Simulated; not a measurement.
# Calculated records

**V2CdP2, from a guessed structure to a relaxed one**

It takes space group I4/mmm (No. 139, tetragonal). The conventional cell has a = 3.993 Å, b = 3.993 Å, c = 9.390 Å, α = 90.00°, β = 90.00°, γ = 90.00°. Nearest to Cd lie 8 P at 3.03 Å and 8 V at 3.08 Å. Nearest to V lie 4 P at 2.35 Å and 4 V at 2.82 Å and 4 Cd at 3.08 Å. Nearest to P lie 1 P at 2.23 Å and 4 V at 2.35 Å and 4 Cd at 3.03 Å. Farther neighbours are not listed.

```xyz
5
Lattice="-1.9964 1.9964 4.6950 1.9964 -1.9964 4.6950 1.9964 1.9964 -4.6950" Properties=species:S:1:pos:R:3 pbc="T T T"
Cd    0.0000    0.0000    0.0000
V     0.0000    1.9964    2.3475
V     1.9964    0.0000    2.3475
P     0.0000    0.0000    5.8082
P     0.0000    0.0000    3.5817
```

```yaml
method: DFT, PBEsol, plane-wave PAW, files of the set soft_1, scalar-relativistic, ferromagnetic start, cell and ions relaxed at zero pressure; PAW set soft_1
program: unnamed code
settings: cutoff 420 eV, 10×10×10 k-mesh, Fermi-Dirac occupations, smearing width 0.05 eV, collinear spin, PAW set soft 1, starting moments 0 2 2 0 0 μB
cost: 1 run, 1.9 min in all on 4 threads of Arm Neoverse V1, shared host (the runs of this entry)
notes: The program’s warnings: seeded moment not kept.
space_group_relaxed: I4/mmm
conventional_cell: a = 3.993, b = 3.993, c = 9.390 Å; α = 90.0°, β = 90.0°, γ = 90.0°
volume_per_atom: 14.97 Å³ (guess 15.07)
total_moment: 0.00 μB in the cell of 5 atoms
```

V2CdP2 relaxes to I4/mmm with a = 3.993, b = 3.993 and c = 9.390 Å. The guessed volume was near the relaxed one.

[Logs are printed without paths, hosts, clocks, repeated set-up lines and the standing remarks that a program may print on its own settings, such as how far it seeks lower states.]

[Hosts, paths, dates, database ids (printed as entryN), source tags and the programs' standing remarks are cut or masked in the printed files.]
